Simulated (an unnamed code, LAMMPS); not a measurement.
# A frame of liquid 67SiO2-10B2O3-12K2O-12Na2O (mol %) from 2140 K, run at 600 K (134 atoms): a short ab initio trajectory, part 2 of 2

Wanted: a short trajectory of a frame of liquid 67SiO2-10B2O3-12K2O-12Na2O (mol %) from 2140 K, run at 600 K (134 atoms) with its pair distributions.

unnamed code; Kohn-Sham DFT, revPBE, PAW (set soft_2), plane waves.

The cell: 28 Si, 8 B, 10 K, 10 Na and 78 O. The starting topology of bonds comes from the classical model. The cell was made at 2140 K but the dynamics is set to 600 K: the trajectory isn't one at 2140 K. The Brillouin zone is sampled at Γ only, in a cell whose shortest periodic width is 14 Å.

So far, density (g/cm³): step 5 (distances and neighbours late in the run) 1.84.

## 6. Single point at the last frame

The last frame is solved once more, with the analyses that the dynamics left out.

File input.yaml:

```yaml
crystal:
  lattice:
    - [13.53694, 0.0, 0.0]
    - [0.0, 13.53694, 0.0]
    - [0.0, 0.0, 13.53694]
  atoms:
    - { symbol: Si, position: [0.519, 0.05939, 0.3693] }
    - { symbol: Si, position: [0.67285, 0.06075, 0.56255] }
    - { symbol: Si, position: [0.63923, 0.1439, 0.97983] }
    - { symbol: Si, position: [0.24654, 0.755, 0.33224] }
    - { symbol: Si, position: [0.31809, 0.68414, 0.54452] }
    - { symbol: Si, position: [0.54126, 0.42752, 0.69729] }
    - { symbol: Si, position: [0.26117, 0.34933, 0.40359] }
    - { symbol: Si, position: [0.70079, 0.29709, 0.59124] }
    - { symbol: Si, position: [0.24746, 0.20394, 0.60127] }
    - { symbol: Si, position: [0.34553, 0.85766, 0.71134] }
    - { symbol: Si, position: [0.92572, 0.30309, 0.61699] }
    - { symbol: Si, position: [0.09264, 0.23447, 0.77946] }
    - { symbol: Si, position: [0.39656, 0.21087, 0.28658] }
    - { symbol: Si, position: [0.00933, 0.5123, 0.63656] }
    - { symbol: Si, position: [0.03251, 0.80909, 0.33813] }
    - { symbol: Si, position: [0.62398, 0.65183, 0.686] }
    - { symbol: Si, position: [0.8686, 0.66875, 0.32502] }
    - { symbol: Si, position: [0.85732, 0.65829, 0.70142] }
    - { symbol: Si, position: [0.53058, 0.73405, 0.48893] }
    - { symbol: Si, position: [0.8277, 0.18584, 0.14462] }
    - { symbol: Si, position: [0.60377, 0.17655, 0.19743] }
    - { symbol: Si, position: [0.88238, 0.95455, 0.5729] }
    - { symbol: Si, position: [0.32977, 0.45788, 0.60333] }
    - { symbol: Si, position: [0.02001, 0.71938, 0.55965] }
    - { symbol: Si, position: [0.87099, 0.13398, 0.4618] }
    - { symbol: Si, position: [0.90845, 0.0163, 0.28752] }
    - { symbol: Si, position: [0.76715, 0.86701, 0.4027] }
    - { symbol: Si, position: [0.17643, 0.44979, 0.78581] }
    - { symbol: B, position: [0.95691, 0.83256, 0.02437] }
    - { symbol: B, position: [0.59912, 0.80581, 0.3108] }
    - { symbol: B, position: [0.08747, 0.87547, 0.60874] }
    - { symbol: B, position: [0.88031, 0.69278, 0.91217] }
    [... 96 atom lines left out ...]
    - { symbol: O, position: [0.51384, 0.84523, 0.53581] }
    - { symbol: O, position: [0.12811, 0.33938, 0.83719] }
    - { symbol: O, position: [0.88026, 0.70734, 0.80515] }
    - { symbol: O, position: [0.25296, 0.7094, 0.44762] }
    - { symbol: O, position: [0.32141, 0.8236, 0.82727] }
    - { symbol: O, position: [0.31864, 0.8553, 0.32224] }
kpoints:
  mp_grid: { grid: [1, 1, 1] }
hamiltonian:
  xc: revpbe
scf:
  occupations: { method: fermi_dirac, width: 0.05 }
output:
  forces: true
  stress: true
  populations: intrinsic
  dos:
    method: { smearing: { sigma: 0.08 } }
    de: 0.1
    projected: { site_lists: { B: [B], K: [K], Na: [Na], O: [O], Si: [Si] } }
  eigenvalues: true
  write_density: true
  write_potential: true
  volumetric_format: npy
```

Run with:

```bash
> dft run input.yaml --threads 4 --pin off --max-ram 8192MiB --backend cpu --events-out ev --progress --plain --runs-dir out
```

Wall time 78 s (4 threads of Arm Neoverse V1, shared host); peak memory 3.6 GiB; 5.1 min of CPU time.

The program notes that the exchange-correlation potential is rough where the density is thin.

The run gave:

| Quantity | Value |
| --- | --- |
| free energy | -93879.1780 eV |
| free energy per atom | -700.5909 eV/atom |
| SCF cycles | 12 |
| pressure | -1.019 GPa |
| r.m.s. force component | 1.492 eV/Å |
| longest force | 6.18 eV/Å |
| Fermi energy | 3.606 eV |
| gap (highest filled to lowest empty level) | 0.9119 eV |

Length of the force by element:

```
element  coordination  atoms  mean length of the force (eV/Å)  spread  least  most
      B           all      8                             3.53    1.40  0.997  5.27
      K           all     10                            0.772   0.494  0.355  2.00
     Na           all     10                            0.695   0.374  0.268  1.44
      O           all     78                             2.10    1.12  0.545  6.18
     Si           all     28                             3.12    1.32  0.580  5.69
```

Intrinsic-atomic-orbital charges by element:

```
element  coordination  atoms  mean charge (e)  spread  least    most
      B           all      8            0.548  0.0444  0.466   0.622
      K           all     10            0.891  0.0127  0.868   0.906
     Na           all     10            0.842  0.0186  0.821   0.868
      O           all     78           -0.878   0.130  -1.10  -0.499
     Si           all     28             1.67  0.0567   1.55    1.76
```

Density of states as counts of states in windows of 1 eV (from the Fermi level), total and the larger projections:

```
from (eV)  to (eV)  total   O p  Si p
      -14      -13    2.5   0.0   0.0
      -13      -12    2.4   1.5   0.1
      -12      -11   13.0   8.6   0.6
      -11      -10   19.9  13.6   1.4
      -10       -9   20.6  14.7   2.5
       -9       -8   29.4  21.6   4.3
       -8       -7   34.8  26.2   5.1
       -7       -6   47.5  38.2   3.8
       -6       -5   64.4  55.1   3.2
       -5       -4   83.6  75.6   2.3
       -4       -3   72.9  67.4   1.9
       -3       -2   53.1  50.0   1.0
       -2       -1   22.5  21.1   0.7
       -1        0    4.0   3.8   0.1
        0        1    2.2   0.1   0.0
        1        2    8.1   0.6   0.3
        2        3   20.3   1.6   1.5
        3        4   35.1   3.3   4.7
        4        5   56.7   4.9  11.0
```

The curve was stored every 0.10 eV, coarse against its broadening of 0.08 eV, so these counts are rough.

Between -26 and -14 eV lie 272 more states.

The stored curve holds about 743 of the 784 electrons; the rest, give or take the few that broadening carries across the Fermi level, lie in deeper levels below its range.

The levels nearest the highest filled one (over half full), pooled over k-points and spins:

```
level less the highest filled one (eV)  occupation
                                 -1.12           2
                                 -1.09           2
                                -0.987           2
                                -0.941           2
                                -0.378           2
                                     0           2
                                 0.912           0
                                  1.55           0
                                  1.68           0
                                  1.94           0
                                  2.12           0
                                  2.54           0
```

Electrostatic potential energy in the bc plane at fractional x = 0.307, with atoms of Si and K and Na and O within 0.2 Å of it. With pseudopotentials it is smooth inside the atoms' cores, unlike the true potential.

Ten even steps from '0' (-41 eV) to '9' (9 eV), each cell a mean:
```
99999999999999999999999999999999999999
99999999999999999999999999999999999999
99999999999999999999999888899998999999
99999999999999999999998633689831289999
99999999999999999999997200389831279999
99999999999999999999998633689986567899
99999999999999987899999888899873004789
79999997226999975678998999986665235312
69999986337999863125631488862158777301
68999876578999850003400154345689999754
57889987789999864336875620004899999853
89999999999999510388988730015899997325
99999999999887511489888876668999994003
99999999998753467888777888878999987447
89999999998742368887535789887788876457
99999999998766788988767899875564115678
99999999899989999998889987776663016899
99999867899999999999999940268888789999
99998201799999999888899974589999999999
99999535999999988866678999999999888999
99999999999999887510147899999988878889
99999999999999887400027889999988777888
99999999999999888743468889999988888889
99999999999999998888888899999998888889
```
Columns run along b (13.5 Å; values clipped at the 3rd and 97th percentile), rows up along c (13.5 Å). Atoms in or near the plane, at fractional coordinates: Si at (0.68, 0.54), K at (0.51, 0.11), Na at (0.65, 0.80), O at (0.94, 0.48), O at (0.17, 0.21), O at (0.96, 0.66), O at (0.42, 0.49), O at (0.58, 0.61), O at (0.82, 0.83), O at (0.86, 0.32).

Valence density in the bc plane at fractional x = 0.307, with atoms of Si and K and Na and O within 0.2 Å of it. It is the smooth field of the valence electrons, not physical close to the nuclei.

Ten steps, logarithmic in the rise over the least value, from '0' (0 e/Å³) to '9' (15 e/Å³), each cell a mean:
```
00000000000000000000000000000000000000
00000000000000000001000000000000000000
00000000000000000011110000000133310000
00000000000000000011111476311367641000
00000000000000000000002799611367642000
00000000000000011110001476311234432100
10000012332100134421000000011222222333
42000124665210245431122210134543224677
42111124664210123323467632246653223677
32222223332100122113578742245432112344
22333221111001244322345431122210001333
31122110111112577531111122222100024665
31000000011113577531000113443100126786
20000000001122333211222112343100124554
10000000012333211101464101222122333332
00000000012444211001232111221246765321
00000111112332110000001234432246775210
00012454311110000000001367642123432100
00014677420000000000001245531000000000
00013565310000000123310012110000000000
00001121100000001466642000000000111100
00000000000000002467652000000000122100
00000000000000000245431000000000011000
00000000000000000001100000000000000000
```
Columns run along b (13.5 Å), rows up along c (13.5 Å). Atoms in or near the plane, at fractional coordinates: Si at (0.68, 0.54), K at (0.51, 0.11), Na at (0.65, 0.80), O at (0.94, 0.48), O at (0.17, 0.21), O at (0.96, 0.66), O at (0.42, 0.49), O at (0.58, 0.61), O at (0.82, 0.83), O at (0.86, 0.32).

Mean intrinsic-atomic-orbital charges: B +0.55, K +0.89, Na +0.84, O -0.88, Si +1.67 e.

Local excerpt of 10 atoms (numbers count through the whole input) about O87, which bears the longest force; x, y, z are measured from there.

```
atom      x      y      z  distance (Å)  bonds  intrinsic-atomic-orbital charge (e)     Fx     Fy  Fz (eV/Å)
 O87   0.00   0.00   0.00          0.00      2                                -0.68   2.55  -2.72       4.93
 B36  -0.38   0.31  -1.23          1.32      4                                 0.56  -3.92   2.40      -2.57
Si10   0.68  -1.38   0.74          1.71      4                                 1.60   2.63   1.08       0.88
 O74  -0.64   1.82  -1.33          2.35      3                                -0.81   0.96  -2.79      -1.48
O111  -2.02  -0.08  -1.22          2.36      2                                -0.57  -1.33  -3.14       1.28
 O60   0.17  -0.25  -2.40          2.42      2                                -0.50   0.87  -0.32      -1.80
 O97   2.46  -0.78   0.66          2.66      2                                -0.65  -2.25  -0.35      -1.09
 O88   0.56  -2.71  -0.23          2.78      2                                -0.89  -0.94   0.15      -0.72
Na50   1.81   2.15   0.06          2.82      1                                 0.86   1.20  -0.79       0.03
O133   0.35  -1.84   2.31          2.98      3                                -1.05  -0.17   1.12      -2.15
```

The column of bonds counts only the pairs O-Si within 2.12 Å, O-K within 3.38 Å, O-Na within 2.71 Å, O-B within 1.83 Å; other neighbours, such as metal atoms beside each other in a compound, aren't counted, and periodic images can show an atom twice.

## 7. Summary of results

```yaml
mean_temperature_second_half: 1207 K
temperature_swing_second_half: 61.19 K
free_energy_per_atom: -700.5909 eV/atom
pressure: -1.019 GPa
r_m_s_force_component: 1.492 eV/Å
spacing_of_highest_filled_and_lowest_empty_level: 0.9119 eV
wall_time_of_the_3_dft_runs: 40 min
```

In words: Over the second half of 70 fs the temperature averages 1207 K, falling from about 1234 to 1130 K (means over the first and last quarter of that half). The mean temperature of 1207 K lies well off the 600 K of the input, so the thermostat hasn't yet brought the run to equilibrium. The run spans 0.07 ps, too short for its means to be equilibrium values. The highest filled and lowest empty levels differ by 0.912 eV (at Γ alone); a semilocal functional tends to put such gaps too low. In a disordered cell it changes from sample to sample and from frame to frame.

What to keep in mind: The pressure of a single frame lacks the kinetic term, about 0.90 GPa here.

[Logs are printed without paths, hosts, clocks, repeated set-up lines and the standing remarks that a program may print on its own settings, such as how far it seeks lower states.]

[Hosts, paths, dates, database ids (printed as entryN), source tags and the programs' standing remarks are cut or masked in the printed files.]
